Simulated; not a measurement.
# 1T-TiTe2 bilayer (AA) in a perpendicular field, part 3 of 3

Wanted: the out-of-plane response of the 1T-TiTe2 bilayer (AA). A positive field points along +c.

Plane-wave DFT, PBE-D3(BJ), built-in PAW (the session's first sound run).

So far. Step 7 (Single point, field -0.3 V/Å): The dipole is -0.246 e·Å. Step 8 (Response, atoms held): The induced dipole is that of a conductor 12.60 Å thick.

## (9) With spin-orbit coupling

This step: plane-wave DFT, PBE, fully relativistic PAW with spin-orbit coupling.

Heavy atoms split their bands by spin-orbit coupling, so this run uses fully relativistic files and two-component states.

input.yaml

```yaml
crystal:
  lattice:
    - [3.6845499666, 0.0, 0.0]
    - [-1.8422749833, 3.1909138726, 0.0]
    - [0.0, 0.0, 27.9768926065]
  atoms:
    - { symbol: Te, position: [0.6666666667, 0.3333333333, 0.321694054] }
    - { symbol: Ti, position: [0.0, 0.0, 0.3848539296] }
    - { symbol: Te, position: [0.3333333333, 0.6666666667, 0.4468437972] }
    - { symbol: Te, position: [0.6666666667, 0.3333333333, 0.5531562028] }
    - { symbol: Ti, position: [0.0, 0.0, 0.6151460704] }
    - { symbol: Te, position: [0.3333333333, 0.6666666667, 0.678305946] }
kpoints:
  mp_grid: { grid: [12, 12, 1] }
  band_path: { path: [[0, 0, 0], [0.12, 0, 0]], npoints: 24 }
hamiltonian:
  xc: pbe
  pseudopotentials: { kind: paw_fr }
magnetization:
  noncollinear: true
  spin_orbit: true
scf:
  occupations: { method: fermi_dirac, width: 0.02585 }
  convergence: { dr2_threshold: 1.0e-09 }
efield:
  axis: 3
  dipole_correction: true
  ramp_position: 0.97
  ramp_width: 0.06
  amplitude: 0
output:
  write_potential: true
  write_density: true
  volumetric_format: npy
```

Launch:

```
$ dft run input.yaml --threads 4 --pin off --max-ram 6144MiB --backend cpu --events-out ev --progress --plain --runs-dir out
```

Numbers of over 12 decimals in the logs are rounded to 6 here.

Log:

```text
[...]
non-collinear run that drives no moment, with spin-orbit: no starting moment large enough to seed its density (crystal.atoms[].spin), no starting occupations that ask for one, no magnetisation constraint and no magnetic field, so the semilocal B_xc is pinned to zero
Crystal: 6 atoms, lattice volume = 328.927 Å³
Basis set: ecut = 420 eV, 6405 PW (Γ)
Bands: 106, of which v1, the nominal top of the filled ones, is band 88 counted from 1 (87 counted from 0)
Symmetry: 6 space group operations + 6 with time reversal
k-points: 19 of 144 (time reversal used)
Projection manifold: j_resolved (fully-relativistic pseudo-atomic orbitals)
[...]
SCF iter   1: F=—  HF=-32934.951734 eV  |F-HF|=—  |Δ(HF+E_count)|=         —  Δρ=1.84e-2  dr2=3.61e0  dr2_m=0.00e0 (ungated)  ethr=3.10e-3  |M|=0.00e0 ∫|m|=0.00e0 μB  |m|>n=0.0e0 m-floor=0.0e0 τ_xc=0.0e0  β_m=1.00  p=0.000 e·Å  D=1.38e-13 V/Å  ΔV_dip=-0.00 eV  dr2_dipole=3.74e-7  V_vac-E_F(+/−)=6.20/6.20 eV  ⟨swp⟩=7.6  Hψ=9533  notcnv=0  defer=30
[...]
spin=Noncollinear: LDOS preconditioning applied to the charge; magnetization (m_x, m_y, m_z) channels mix plain (no charge-response kernel on spin).
SCF iter   2: F=—  HF=-32935.226154 eV  |F-HF|=—  |Δ(HF+E_count)|=   2.74e-1  Δρ=1.74e-2  dr2=5.70e0  dr2_m=0.00e0 (ungated)  ethr=3.10e-3  |M|=0.00e0 ∫|m|=0.00e0 μB  |m|>n=0.0e0 m-floor=0.0e0 τ_xc=0.0e0  β_m=0.76  p=-0.000 e·Å  D=-8.68e-5 V/Å  ΔV_dip=0.00 eV  dr2_dipole=4.75e-6  V_vac-E_F(+/−)=3.83/3.82 eV  ⟨swp⟩=3.3  Hψ=4416  notcnv=0  defer=140
[...]
SCF iter  11: F=-32934.269121 eV  HF=-32934.269121 eV  |F-HF|=7.28e-11  |Δ(HF+E_count)|=  7.64e-10  Δρ=2.50e-7  dr2=3.54e-10  dr2_m=0.00e0 (ungated)  ethr=1.14e-12  |M|=0.00e0 ∫|m|=0.00e0 μB  |m|>n=0.0e0 m-floor=0.0e0 τ_xc=0.0e0  p=0.000 e·Å  D=4.15e-7 V/Å  ΔV_dip=-0.00 eV  dr2_dipole=1.67e-11  V_vac-E_F(+/−)=4.79/4.79 eV  ⟨swp⟩=3.0  Hψ=4068  notcnv=0
SCF 1 converged in 11 iterations: F = -32934.269121 eV  dr2 = 3.54e-10
[...]
SCF converged after 11 iterations
Magnetization: |M| = 0.0000 μB,  M = (+0.0000, +0.0000, +0.0000) μB
Absolute magnetization: 0.0000 μB (∫|m|)
  site 0: m = (+0.0000, +0.0000, +0.0000) μB, |m| = 0.0000 μB  (R = 1.14 Å)
  site 1: m = (+0.0000, +0.0000, +0.0000) μB, |m| = 0.0000 μB  (R = 1.13 Å)
  site 2: m = (+0.0000, +0.0000, +0.0000) μB, |m| = 0.0000 μB  (R = 1.13 Å)
  site 3: m = (+0.0000, +0.0000, +0.0000) μB, |m| = 0.0000 μB  (R = 1.13 Å)
  site 4: m = (+0.0000, +0.0000, +0.0000) μB, |m| = 0.0000 μB  (R = 1.13 Å)
  site 5: m = (+0.0000, +0.0000, +0.0000) μB, |m| = 0.0000 μB  (R = 1.14 Å)
Free energy (F): -32934.269121 eV
[...]
Internal energy: -32934.263478 eV  (E = F + TS)
E sigma→0 (E₀):  -32934.266299 eV
Entropy (-TS):   -0.005643 eV (-0.940 meV/atom)
Fermi energy:    2.556400 eV
Dipole field:    D = -0.000004 V/Å  (p = -0.000007 e·Å, saw-weighted, corrected)
Work function:   Φ+ = 4.7892 eV   Φ− = 4.7891 eV
[...]
--- Band table (eV; the first three rows and the last of 19) ---
  k-point 0: bands = [... 84 lower, 3.0359, 3.0359, 3.0424, 3.0424, 3.0473, 3.0473, 3.3569, 3.3569, ... 14 higher]
  k-point 1: bands = [... 84 lower, 2.8039, 2.8039, 2.8514, 2.8514, 2.9374, 2.9374, 3.2172, 3.2172, ... 14 higher]
  k-point 2: bands = [... 84 lower, 2.3983, 2.3983, 2.5210, 2.5210, 2.8484, 2.8484, 3.0655, 3.0655, ... 14 higher]
  k-point 18: bands = [... 84 lower, 0.6681, 0.6681, 0.7275, 0.7275, 3.6517, 3.6517, 3.7156, 3.7156, ... 14 higher]
```

Run time: 88 s. Hardware: 4 threads of Intel Xeon Platinum 8488C (Sapphire Rapids), shared host; peak memory 3.3 GiB.

This step gave:

```
energy at zero smearing   : -32934.2663 eV
work function, upper face : 4.789 eV
dipole along the normal   : -7.05e-6 e·Å
```

Electronic bands along the path, in eV, zero at the Fermi level:

```csv
point,band 81,band 82,band 83,band 84,band 85,band 86,band 87,band 88
Γ,0.35,0.35,0.48,0.48,0.48,0.48,0.49,0.49
halfway,0.13,0.13,0.20,0.20,0.35,0.35,0.37,0.37
end,-0.54,-0.54,-0.28,-0.28,0.06,0.06,0.15,0.15
```

The work function of the upper face is 4.79 eV.

## (10) With spin-orbit coupling, field 0.1 V/Å

The same in a field along the normal.

input.yaml: that of step 9 with these lines changed.

```diff
@@ -29,3 +29,3 @@
   ramp_width: 0.06
-  amplitude: 0
+  amplitude: 0.1
 output:
```

Log:

```text
[...]
Crystal: 6 atoms, lattice volume = 328.927 Å³
Basis set: ecut = 420 eV, 6405 PW (Γ)
Bands: 106, of which v1, the nominal top of the filled ones, is band 88 counted from 1 (87 counted from 0)
Symmetry: 6 space group operations + 6 with time reversal
k-points: 19 of 144 (time reversal used)
[...]
k-point 0: bands = [... 84 lower, 3.0348, 3.0348, 3.0427, 3.0427, 3.0472, 3.0472, 3.3558, 3.3558, ... 14 higher]
  k-point 1: bands = [... 84 lower, 2.8030, 2.8036, 2.8506, 2.8517, 2.9367, 2.9373, 3.2162, 3.2173, ... 14 higher]
  k-point 2: bands = [... 84 lower, 2.3977, 2.3978, 2.5203, 2.5209, 2.8472, 2.8487, 3.0651, 3.0652, ... 14 higher]
  k-point 18: bands = [... 84 lower, 0.6602, 0.6754, 0.7205, 0.7339, 3.6498, 3.6526, 3.7138, 3.7163, ... 14 higher]
[key lines of the parts left out:]
SCF converged after 11 iterations
Magnetization: |M| = 0.0000 μB,  M = (+0.0000, +0.0000, +0.0000) μB
Free energy (F): -32934.273216 eV
Fermi energy:    2.556019 eV
Dipole field:    D = 0.045056 V/Å  (p = 0.081900 e·Å, saw-weighted, corrected)
```

Wall time 84 s (4 threads); peak memory 3.3 GiB; 5.5 min of CPU time.

This step gave:

| Property | Result |
| --- | --- |
| energy at zero smearing | -32934.2704 eV |
| dipole along the normal | 0.08190 e·Å |

The dipole is 0.0819 e·Å.

## (11) Varying the input

This step: plane-wave DFT, PBE-D3(BJ), built-in PAW.

An input spoilt on purpose, to show how the run answers: it repeats the earlier run at 0.1 V/Å with efield.ramp_width from 0.06 to 0.9, and scf.max_iter set to 60.

input.yaml, the sections that differ from step 10:

```yaml
kpoints:
  mp_grid: { grid: [12, 12, 1] }
  band_path:
    path: [[0, 0, 0], [0.5, 0, 0], [0.33333333, 0.33333333, 0], [0, 0, 0]]
    npoints: 16
hamiltonian:
  xc: pbe
  dispersion: d3bj
scf:
  occupations: { method: fermi_dirac, width: 0.02585 }
  convergence: { dr2_threshold: 1.0e-10 }
  max_iter: 60
efield:
  axis: 3
  dipole_correction: true
  ramp_position: 0.97
  ramp_width: 0.9
  amplitude: 0.1
# crystal, output: as in step 10
# magnetization: removed
```

Log:

```text
Engine: dft, x86_64-unknown-linux-gnu
Pseudopotentials: kind: paw
Pseudopotential: Te, paw, valence charge 16, recommended cutoff 420 eV (normal), Te.paw
Pseudopotential: Ti, paw, valence charge 12, recommended cutoff 420 eV (normal), Ti.paw
Functional definition: PBE
  parameter kappa = 0.804
  parameter beta = 0.066725
  exchange = pbe_x(kappa = kappa, mu = beta*pi^2/3)
  correlation = pbe_c(beta = beta)
Crystal: 6 atoms, lattice volume = 328.927 Å³
Basis set: ecut = 420 eV, 6405 PW (Γ)
Bands: 53, of which v1, the nominal top of the filled ones, is band 44 counted from 1 (43 counted from 0)
Symmetry: 6 space group operations
k-points: 19 of 144 (time reversal used)
Non-local potential: Te, projectors of the file, l = 0: 2, l = 1: 2, l = 2: 2, l = 3: 2
Non-local potential: Ti, projectors of the file, l = 0: 3, l = 1: 2, l = 2: 3, l = 3: 1
PAW form: soft (Blöchl's): semilocal exchange-correlation on the pseudo side does not see the compensation charge
PAW one-centre angular grid: Te, 590 points (default); XC on 64 Gauss nodes
PAW one-centre angular grid: Ti, 590 points (default); XC on 64 Gauss nodes
Initial density: superposition of atomic densities (neutral atoms: chi_scale 0, normalization atom, screened)
Initial wavefunctions: pseudopotential atomic-orbital guess
Functional: x = pbe(κ = 0.804, μ = 0.219515), c = pbe(β = 0.066725)
Error: efield: ion 0 (Te) at fractional coordinate 0.3217 along the field axis lies inside the sawtooth ramp with 2 of the planes that the density is read on at each end, [0.9596, 0.8804] — the ramp must sit in vacuum (an ion there feels the fictitious reversed slope); set or move the ramp (efield.ramp_position / ramp_width) or move the geometry
```

Elapsed: 0.31 s, on 4 threads; peak memory 0.49 GiB.

The program refused the input before any cycle.

The program's message: “Error: efield: ion 0 (Te) at fractional coordinate 0.3217 along the field axis lies inside the sawtooth ramp with 2 of the planes that the density is read on at each end, [0.9596, 0.8804] — the ramp m …”

The fault put into the input: a ramp so wide that it reaches the atoms.

## (12) Summary of results

| Property | Result |
| --- | --- |
| gap without field | none |
| work function, upper face | 4.83 eV |
| equivalent conductor thickness, atoms held | 12.6 Å |

In words: The induced dipole equals that of a perfect conductor 12.60 Å thick, while the outer atoms lie 9.98 Å apart. There is no gap over 0.03 eV, with or without the field. The main runs have no spin polarisation; a magnetic state could lie lower and would change these results. The field series itself is without spin-orbit coupling.

[Logs are printed without paths, hosts, clocks, repeated set-up lines and the standing remarks that a program may print on its own settings, such as how far it seeks lower states.]

[Hosts, paths, dates, database ids (printed as entryN), source tags and the programs' standing remarks are cut or masked in the printed files.]

[Maps of the electrostatic potential energy from the program leave out the sawtooth potential of an applied field or a dipole correction, so their vacuum need not be flat; planar profiles and work functions include it.]
